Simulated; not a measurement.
# H on Mg(0001), bridge start, 2x2 cell: work function, bands and core levels, part 3 of 5

Aim: how the adsorbate changes the work function, the valence spectrum and the core levels in H on Mg(0001), bridge start, 2x2 cell.

DFT, PBE, plane-wave PAW, default files, scalar-relativistic.

So far, work function, upper face (eV): step 2 (the clean face) 3.76; step 3 (relaxing the atoms) 3.59.

## 4. Bands by layer (continued)

A(k,E), total over k along the path and E. Zero: Fermi level.

Ten even steps from '0' (0.01 eV⁻¹) to '9' (3.38 eV⁻¹), each cell a mean:
```
235354112332222321243233323742
565674210123332101232242222355
756851122100000012233324445457
246520012221111221015432322432
456322000122222100124442223564
886212200001111000112433454358
973211210000000001112334322469
842211122100000112111342335678
342112111221111111111246665652
023211110111111111112235677310
012211221111111111111225532110
002221111111000011111231110000
000322211110000122112210000000
000132211122222210122200000000
000022221111110001213000000000
000012222100000122131111110000
000001321233233311322100000000
000000123111111123220000000000
000001122332223333100000000000
000000012333333331000000000000
000000000123332100000000000000
000000000000000000000000000000
```
Columns: k along the path (Å⁻¹) from 0 to 3.11; rows upwards: E (eV) from -7.7 to 3.28.

A(k,E), top over k along the path and E. Zero: Fermi level.

Values in eV⁻¹, 12 rows by 16 columns, each cell a mean:
```
0.35 0.48 0.51 0.31 0.24 0.36 0.38 0.38 0.32 0.19 0.40 0.27 0.30 0.22 0.44 0.37
0.47 0.49 0.32 0.16 0.25 0.18 0.15 0.15 0.22 0.27 0.29 0.35 0.34 0.37 0.33 0.47
0.39 0.48 0.22 0.10 0.10 0.22 0.28 0.27 0.18 0.11 0.23 0.37 0.25 0.26 0.38 0.38
0.69 0.29 0.14 0.16 0.11 0.09 0.09 0.09 0.10 0.15 0.17 0.29 0.37 0.34 0.35 0.67
0.36 0.24 0.16 0.13 0.16 0.16 0.15 0.15 0.16 0.14 0.14 0.26 0.43 0.47 0.45 0.38
0.13 0.21 0.17 0.14 0.11 0.11 0.14 0.14 0.12 0.12 0.16 0.19 0.30 0.29 0.26 0.16
0.13 0.24 0.20 0.16 0.14 0.11 0.07 0.07 0.10 0.15 0.14 0.14 0.07 0.10 0.10 0.08
0.08 0.10 0.19 0.15 0.13 0.14 0.15 0.15 0.12 0.09 0.11 0.08 0.07 0.07 0.07 0.08
0.06 0.07 0.15 0.18 0.12 0.08 0.06 0.07 0.11 0.11 0.17 0.41 0.39 0.33 0.17 0.07
0.12 0.12 0.16 0.19 0.14 0.12 0.13 0.13 0.15 0.34 0.44 0.11 0.04 0.05 0.10 0.14
0.03 0.06 0.11 0.28 0.48 0.47 0.36 0.41 0.51 0.33 0.05 0.02 0.01 0.01 0.01 0.02
0.01 0.01 0.01 0.02 0.06 0.19 0.34 0.28 0.10 0.03 0.01 0.01 0.01 0.01 0.01 0.01
```
Columns: k along the path (Å⁻¹) from 0 to 3.11; rows upwards: E (eV) from -7.7 to 3.28.

A(k,E), middle over k along the path and E. Zero: Fermi level.

Ten even steps from '0' (0.00 eV⁻¹) to '9' (1.58 eV⁻¹), each cell a mean:
```
123233000000000000132112112431
453463100000000000121121111244
644741111000000001132213334446
235510001110000110013221222322
335211000011111000013332112453
475201100000000000011323343244
972110100000000000011223222248
931110011000000001101332223369
232111100110000110011243334762
022110100001001100011135678410
012111111000110001111127642100
002211011000000001111231100000
000311111100000111112320000000
000131111122222210122200000000
000022111001110001213000000000
000003222100000122130000000000
000000321222222211210000000000
000000022111111122110000000000
000000012221112221100000000000
000000001222222220000000000000
000000000012221100000000000000
000000000000000000000000000000
```
Columns: k along the path (Å⁻¹) from 0 to 3.11; rows upwards: E (eV) from -7.7 to 3.28.

A(k,E), bottom over k along the path and E. Zero: Fermi level.

Ten even steps from '0' (0.00 eV⁻¹) to '9' (1.26 eV⁻¹), each cell a mean:
```
235363001322222320143234333642
565863210012322101232242222355
647941131000000012224435455456
256420012211111221015432322332
565222000122222100024542223575
984212210001111000112443454359
962121220000000001122233322479
632111122100001112211243346776
132112112321111221111247776641
023211111122222221111135565210
012311121112222111111234421000
001221111111111111111331000000
000232211110000122113210000000
000133211122222211132200000000
000013221111110002323000000000
000002233210001133230000000000
000000222333333322310000000000
000000023211221133100000000000
000000002333223420000000000000
000000000123332100000000000000
000000000000000000000000000000
000000000000000000000000000000
```
Columns: k along the path (Å⁻¹) from 0 to 3.11; rows upwards: E (eV) from -7.7 to 3.28.

Peaks of A(k,E) at the labelled points: for each region the eleven nearest the zero at most, each over 6 % of that point's highest, less those above the energy where the solved bands run out; weight and spread sum the levels within three half widths or 0.3 eV, so near peaks share levels. Peaks of the spectral function, the first 40 of 86 rows:

| point | weight on | E (eV) | A (1/eV) | weight near the peak | rms spread of levels (eV) |
| --- | --- | --- | --- | --- | --- |
| K | total | -2.2 | 0.367 | 0.166 | 0 |
| K | total | -0.24 | 4.848 | 4.259 | 0.292 |
| K | total | 0.36 | 4.209 | 3.315 | 0.243 |
| K | total | 1.04 | 1.798 | 1.237 | 0.296 |
| K | total | 2.18 | 3.626 | 2.952 | 0.214 |
| K | top | -5.48 | 0.238 | 0.142 | 0 |
| K | top | -4.78 | 0.095 | 0.042 | 0 |
| K | top | -3.68 | 0.141 | 0.077 | 0 |
| K | top | -2.2 | 0.282 | 0.16 | 0 |
| K | top | -0.7 | 0.563 | 0.536 | 0.227 |
| K | top | -0.26 | 0.633 | 1.15 | 0.428 |
| K | top | 0.32 | 1.298 | 0.95 | 0.216 |
| K | top | 1.02 | 0.313 | 0.228 | 0.303 |
| K | top | 2.12 | 1.004 | 0.67 | 0.091 |
| K | middle | -0.26 | 2.736 | 2.043 | 0.207 |
| K | middle | 0.32 | 1.018 | 1.651 | 0.274 |
| K | middle | 1.04 | 0.705 | 0.443 | 0.266 |
| K | middle | 2.18 | 1.425 | 1.19 | 0.22 |
| K | bottom | -0.22 | 1.477 | 1.041 | 0.21 |
| K | bottom | 0.4 | 1.955 | 1.531 | 0.247 |
| K | bottom | 1.04 | 0.776 | 0.561 | 0.299 |
| K | bottom | 2.22 | 1.242 | 1.011 | 0.212 |
| Γ | total | -6.92 | 1.663 | 0.935 | 0 |
| Γ | total | -6.3 | 1.726 | 0.96 | 0 |
| Γ | total | -5.16 | 1.593 | 0.941 | 0 |
| Γ | total | -3.58 | 1.445 | 0.867 | 0 |
| Γ | total | -2.08 | 0.826 | 0.644 | 0.199 |
| Γ | total | -1.68 | 0.611 | 1.041 | 0.433 |
| Γ | total | -1.1 | 0.917 | 0.721 | 0.258 |
| Γ | total | -0.2 | 0.411 | 0.186 | 0.046 |
| Γ | total | 0.98 | 1.277 | 1.013 | 0.21 |
| Γ | total | 1.4 | 0.749 | 1.013 | 0.21 |
| Γ | total | 2.7 | 1.754 | 1.148 | 0.165 |
| Γ | top | -6.92 | 0.918 | 0.555 | 0 |
| Γ | top | -6.32 | 0.399 | 0.191 | 0 |
| Γ | top | -5.16 | 0.235 | 0.13 | 0 |
| Γ | top | -3.58 | 0.29 | 0.173 | 0 |
| Γ | top | -2.08 | 0.185 | 0.136 | 0.194 |
| Γ | top | -1.68 | 0.135 | 0.259 | 0.445 |
| Γ | top | -1.1 | 0.277 | 0.197 | 0.229 |

The DOS has structure finer than the step of the table below, so its rows give means over 0.5 eV, whole bins alone (the curve runs from -8.78 to 3.83 eV). Peaks (eV: height): total -0.17: 8.74, 1.12: 12.3, 2.42: 12.0, 3.73: 15.9; Mg 3s -4.78: 4.73, -2.77: 5.38, -2.27: 4.62, -1.68: 5.08; Mg 3p* -0.17: 5.69, 1.12: 8.81, 2.42: 10.0, 3.73: 14.2; H 1s -6.17: 0.855, -4.67: 1.76, -3.58: 0.495, -2.77: 0.436.

* holds the states left over by the projection beside any projected weight of its own. DOS against E, zero at the Fermi level; means over each step; values in states/eV/cell:

| E (eV) | total | Mg 3s | Mg 3p* | H 1s |
| --- | --- | --- | --- | --- |
| -7.5 | 6.0e-4 | 4.8e-4 | 0 | 1.2e-4 |
| -7.0 | 0.604 | 0.469 | 0.00697 | 0.128 |
| -6.5 | 2.23 | 1.61 | 0.0278 | 0.590 |
| -6.0 | 3.24 | 2.43 | 0.0395 | 0.771 |
| -5.5 | 3.05 | 2.28 | 0.0452 | 0.728 |
| -5.0 | 4.32 | 3.19 | 0.0998 | 1.03 |
| -4.5 | 4.62 | 3.22 | 0.147 | 1.26 |
| -4.0 | 3.80 | 3.41 | 0.166 | 0.217 |
| -3.5 | 4.53 | 3.81 | 0.311 | 0.411 |
| -3.0 | 5.32 | 4.48 | 0.541 | 0.303 |
| -2.5 | 5.29 | 4.23 | 0.794 | 0.263 |
| -2.0 | 5.55 | 4.13 | 1.18 | 0.238 |
| -1.5 | 7.07 | 4.58 | 2.20 | 0.282 |
| -1.0 | 7.06 | 3.40 | 3.46 | 0.200 |
| -0.5 | 7.10 | 2.58 | 4.34 | 0.179 |
| 0.0 | 7.51 | 2.39 | 5.00 | 0.118 |
| 0.5 | 6.82 | 2.25 | 4.44 | 0.122 |
| 1.0 | 8.94 | 2.61 | 6.20 | 0.122 |
| 1.5 | 8.18 | 1.36 | 6.73 | 0.0943 |
| 2.0 | 9.53 | 1.83 | 7.61 | 0.0834 |
| 2.5 | 10.4 | 1.61 | 8.75 | 0.0677 |
| 3.0 | 8.25 | 0.740 | 7.46 | 0.0582 |
| 3.5 | 13.2 | 1.41 | 11.7 | 0.0862 |

This run's widths, added to any smearing of the DOS itself: Gaussian 0.35 eV, Lorentzian 0.1 eV plus 0.05 an eV of depth. Intensity against binding energy, zero at the Fermi level; values in % of the maximum within 13 eV:

| binding energy (eV) | 21.2 eV | 60 eV | 150 eV | 1486.7 eV | 5950 eV |
| --- | --- | --- | --- | --- | --- |
| -1.0 | 0.924 | 1.92 | 2.06 | 1.84 | 1.81 |
| -0.5 | 1.64 | 4.04 | 4.44 | 3.65 | 3.53 |
| 0.0 | 13.1 | 44.5 | 50.2 | 35.5 | 33.2 |
| 0.5 | 26.4 | 77.6 | 86.3 | 64.4 | 61.0 |
| 1.0 | 30.6 | 82.0 | 93.2 | 80.5 | 78.6 |
| 1.5 | 37.5 | 86.4 | 99.4 | 98.3 | 98.2 |
| 2.0 | 34.4 | 76.1 | 88.2 | 92.5 | 93.2 |
| 2.5 | 35.9 | 71.0 | 82.4 | 91.6 | 93.2 |
| 3.0 | 39.5 | 71.2 | 80.9 | 91.9 | 93.9 |
| 3.5 | 43.5 | 66.8 | 71.1 | 81.3 | 83.4 |
| 4.0 | 42.2 | 61.4 | 63.8 | 73.0 | 74.8 |
| 4.5 | 89.1 | 90.4 | 67.9 | 68.6 | 69.9 |
| 5.0 | 85.0 | 87.5 | 65.8 | 65.7 | 66.7 |
| 5.5 | 65.2 | 69.4 | 53.0 | 51.9 | 52.3 |
| 6.0 | 60.7 | 67.3 | 51.5 | 48.2 | 48.0 |
| 6.5 | 45.8 | 53.3 | 40.9 | 35.7 | 34.8 |
| 7.0 | 18.4 | 22.6 | 18.0 | 15.8 | 15.3 |
| 7.5 | 5.58 | 6.71 | 5.38 | 4.89 | 4.80 |
| 8.0 | 2.77 | 3.29 | 2.66 | 2.48 | 2.46 |
| 8.5 | 1.75 | 2.09 | 1.70 | 1.61 | 1.60 |

Maxima picked by a test of local sharpness, so broad peaks and shoulders can be missing; peaks within 0.45 eV of a curve's cut are left out. Valence peaks, by row:

| photon energy (eV) | binding energy (eV) | height (% of the maximum within 13 eV) | main shell | its share (%) |
| --- | --- | --- | --- | --- |
| 21.2 | 4.7 | 100 | H 1s | 89.16 |
| 21.2 | 3.5 | 43.57 | H 1s | 72.26 |
| 21.2 | 1.5 | 37.66 | H 1s | 57.83 |
| 60 | 6 | 67.4 | H 1s | 51.8 |
| 60 | 4.7 | 100 | H 1s | 58.39 |
| 60 | 2.8 | 72.63 | Mg 3s | 70.34 |
| 60 | 1.5 | 86.58 | Mg 3s | 65.37 |
| 60 | 0.85 | 83.18 | Mg 3s | 54.85 |
| 150 | 6 | 51.64 | Mg 3s | 83.12 |
| 150 | 4.75 | 73.3 | Mg 3s | 79.58 |
| 150 | 2.8 | 83.22 | Mg 3s | 88.94 |
| 150 | 1.55 | 100 | Mg 3s | 80.22 |
| 150 | 0.85 | 94.86 | Mg 3s | 66.05 |
| 150 | 0.35 | 86.09 | Mg 3s | 57.2 |
| 1487 | 4.75 | 72.9 | Mg 3s | 99.04 |
| 1487 | 2.8 | 94.53 | Mg 3s | 98.97 |
| 1487 | 2.2 | 92.95 | Mg 3s | 98.48 |
| 1487 | 1.6 | 100 | Mg 3s | 97.39 |
| 5950 | 4.75 | 74.15 | Mg 3s | 99.73 |
| 5950 | 2.8 | 96.59 | Mg 3s | 99.75 |
| 5950 | 2.25 | 94.05 | Mg 3s | 99.64 |
| 5950 | 1.6 | 100 | Mg 3s | 99.35 |

The planar mean, electrostatic potential oscillates, so the rows of the table below give means over windows of 1 Å about each position, cut where the curve ends. Its maxima inside the range that stand out by 2 % of the span (Å: eV): 8.8: 0.948, 11.4: 0.973, 13.9: 1.01. Its minima: 7.5: -11.9, 10.0: -11.6, 12.7: -11.8, 15.3: -11.9.

From the Fermi level. Planar mean, electrostatic potential against z; means over each step:

| z (Å) | planar mean, electrostatic potential (eV) |
| --- | --- |
| 0 | 3.70 |
| 1 | 3.74 |
| 2 | 3.75 |
| 3 | 3.75 |
| 4 | 3.73 |
| 5 | 3.58 |
| 6 | 2.24 |
| 7 | -5.63 |
| 8 | -5.55 |
| 9 | -0.170 |
| 10 | -8.95 |
| 11 | -1.23 |
| 12 | -3.36 |
| 13 | -7.53 |
| 14 | 0.309 |
| 15 | -7.78 |
| 16 | -4.14 |
| 17 | 2.51 |
| 18 | 3.50 |
| 19 | 3.59 |
| 20 | 3.59 |
| 21 | 3.59 |
| 22 | 3.59 |
| 23 | 3.62 |

Shapes are the site's partial DOS without matrix elements, which overweights lines from ligand s bands. Table of intensity, Mg L2,3 by emission energy less the core level's binding energy, zero at the Fermi level; read off at these points:

| emission energy less the core level's binding energy (eV) | intensity, Mg L2,3 (% of the unpolarised maximum) |
| --- | --- |
| -8.750 | 0.886 |
| -8.500 | 1.06 |
| -8.250 | 1.29 |
| -8.000 | 1.64 |
| -7.750 | 2.20 |
| -7.500 | 3.29 |
| -7.250 | 6.03 |
| -7.000 | 12.8 |
| -6.750 | 22.8 |
| -6.500 | 32.2 |
| -6.250 | 41.1 |
| -6.000 | 46.4 |
| -5.750 | 46.0 |
| -5.500 | 49.5 |
| -5.250 | 54.5 |
| -5.000 | 64.6 |
| -4.750 | 74.3 |
| -4.500 | 67.2 |
| -4.250 | 62.9 |
| -4.000 | 72.4 |
| -3.750 | 82.1 |
| -3.500 | 80.5 |
| -3.250 | 84.3 |
| -3.000 | 92.3 |
| -2.750 | 95.5 |
| -2.500 | 89.3 |
| -2.250 | 91.8 |
| -2.000 | 88.6 |
| -1.750 | 95.3 |
| -1.575 | 99.8 |
| -1.500 | 97.8 |
| -1.250 | 82.7 |
| -1.000 | 74.4 |
| -0.750 | 70.4 |
| -0.500 | 55.2 |
| -0.250 | 56.7 |
| 0.000 | 30.2 |
| 0.250 | 3.30 |
| 0.500 | 1.09 |
| 0.750 | 0.866 |
| 1.000 | 0.724 |
| 1.250 | 0.620 |

Shapes are the site's partial DOS without matrix elements, which overweights lines from ligand s bands. Emission peaks, by row:

| line | energy (eV) | height (%) |
| --- | --- | --- |
| Mg L2,3 | -5.95 | 46.71 |
| Mg L2,3 | -4.75 | 74.81 |
| Mg L2,3 | -3.7 | 82.74 |
| Mg L2,3 | -2.8 | 96.46 |
| Mg L2,3 | -2.25 | 92.09 |
| Mg L2,3 | -1.6 | 100 |
| Mg L2,3 | -0.9 | 74.74 |
| Mg L2,3 | -0.25 | 57.57 |

The spectra weight each projected shell by its atomic cross section (Dirac–Hartree–Slater) and angular factor, for unpolarised light with the analyser at 90° from the beam. Broadening, on top of any smearing of the DOS itself: a Gaussian of 0.35 eV and a Lorentzian of 0.1 eV plus 0.05 times the binding energy (full widths), Fermi edge at 77 K. Each atom is damped by exp[−depth/(λ cos θ)], θ = 0° from the normal, λ from the universal curve. Curves are cut 10 eV under the photon energy, above any shell that the free atom's threshold puts out of reach, or at the lower edge of the window: 8.8 eV at 21.2 eV, 8.8 eV at 60 eV, 8.8 eV at 150 eV, 8.8 eV at 1486.7 eV and 8.8 eV at 5950 eV. A star in tables and legends marks shells that hold the states left over by the projection (23.7 % of the filled ones), a stand-in for orbitals that the files don't project on. Dipole terms alone, which is rough above 3 keV; no background, satellites or final-state effects.

Share of each shell in the spectrum's area (%), by photon energy:

| shell | 21.2 eV | 60 eV | 150 eV | 1486.7 eV | 5950 eV |
| --- | --- | --- | --- | --- | --- |
| H 1s | 76.5 | 32.6 | 7.9 | 0.3 | 0.1 |
| Mg 3s | 21.9 | 56.1 | 79.7 | 97.7 | 99.4 |
| Mg 3p* | 1.6 | 11.3 | 12.4 | 2.0 | 0.5 |

Cross sections used, in Mb an electron:

| shell | 21.2 eV | 60 eV | 150 eV | 1486.7 eV | 5950 eV |
| --- | --- | --- | --- | --- | --- |
| H 1s | 1.9 | 0.092 | 0.0055 | 3.0e-6 | 2.7e-8 |
| Mg 3s | 0.12 | 0.058 | 0.016 | 1.8e-4 | 4.8e-6 |
| Mg 3p* | 0.039 | 0.035 | 0.0072 | 1.3e-5 | 9.1e-8 |

Regions along c: top from 14.0 to 20.2 Å, middle from 9.9 to 14.0 Å, bottom from 3.5 to 9.9 Å.

States with weight above 0.08 nearest the zero at K of the zone, within the window kept, -6.9 to 3.4 eV (levels that the program groups as degenerate share a row):

| E (eV) | weight, total | weight, top | weight, middle | weight, bottom |
| --- | --- | --- | --- | --- |
| -0.72 | 0.39 | 0.27 | 0.10 | 0.01 |
| -0.29 | 1.00 | 0.13 | 0.54 | 0.33 |
| -0.28 | 1.00 | 0.12 | 0.72 | 0.16 |
| -0.17 | 0.88 | 0.02 | 0.47 | 0.38 |
| 0.30 | 1.00 | 0.61 | 0.21 | 0.17 |
| 0.40 | 0.97 | 0.07 | 0.14 | 0.76 |
| 0.45 | 0.47 | 0.13 | 0.11 | 0.22 |
| 1.05 | 0.77 | 0.10 | 0.33 | 0.34 |
| 2.11 | 0.99 | 0.48 | 0.39 | 0.11 |
| 2.20 | 1.00 | 0.10 | 0.39 | 0.51 |

States with weight above 0.08 nearest the zero at Γ of the zone, within the window kept, -6.9 to 3.4 eV (levels that the program groups as degenerate share a row):

| E (eV) | weight, total | weight, top | weight, middle | weight, bottom |
| --- | --- | --- | --- | --- |
| -3.58 | 0.87 | 0.17 | 0.36 | 0.32 |
| -2.08 | 0.42 | 0.09 | 0.11 | 0.22 |
| -1.66 | 0.22 | 0.04 | 0.06 | 0.12 |
| -1.11 | 0.40 | 0.12 | 0.10 | 0.17 |
| -1.07 | 0.11 | 0.03 | 0.03 | 0.04 |
| -0.20 | 0.18 | 0.07 | 0.05 | 0.06 |
| 0.97 | 0.71 | 0.20 | 0.21 | 0.29 |
| 1.43 | 0.30 | 0.17 | 0.05 | 0.08 |
| 2.70 | 0.99 | 0.38 | 0.12 | 0.34 |
| 3.18 | 0.16 | 0.07 | 0.01 | 0.05 |

States with weight above 0.08 nearest the zero at M of the zone, within the window kept, -6.9 to 3.4 eV (levels that the program groups as degenerate share a row):

| E (eV) | weight, total | weight, top | weight, middle | weight, bottom |
| --- | --- | --- | --- | --- |
| -1.79 | 0.53 | 0.07 | 0.32 | 0.14 |
| -1.71 | 0.49 | 0.01 | 0.29 | 0.19 |
| -1.16 | 0.49 | 0.24 | 0.11 | 0.14 |
| -1.09 | 0.54 | 0.09 | 0.10 | 0.34 |
| -1.06 | 0.45 | 0.10 | 0.09 | 0.25 |
| -0.65 | 0.50 | 0.12 | 0.20 | 0.18 |
| 0.21 | 0.51 | 0.22 | 0.17 | 0.11 |
| 0.30 | 0.55 | 0.11 | 0.20 | 0.24 |
| 0.36 | 0.44 | 0.11 | 0.16 | 0.17 |
| 1.06 | 0.50 | 0.09 | 0.22 | 0.18 |

The largest force component on a free atom is 0.007 eV/Å, so the atoms are at rest for these settings too. At the Fermi level the DOS is 7.11 states/eV a cell.

Run time: 33 s on 8 threads of Intel Xeon 6975P-C (Granite Rapids), shared host (SCF, states at listed k-points, fields at the nuclei and DOS, PBE, Mg8H, 18 atoms, k-mesh 6×6×1, cutoff 420 eV).

(Continued in part 4 of 5.)

[Logs are printed without paths, hosts, clocks, repeated set-up lines and the standing remarks that a program may print on its own settings, such as how far it seeks lower states.]

[Hosts, paths, dates, database ids (printed as entryN), source tags and the programs' standing remarks are cut or masked in the printed files.]

[Maps of the electrostatic potential energy from the program leave out the sawtooth potential of an applied field or a dipole correction, so their vacuum need not be flat; work functions include it.]
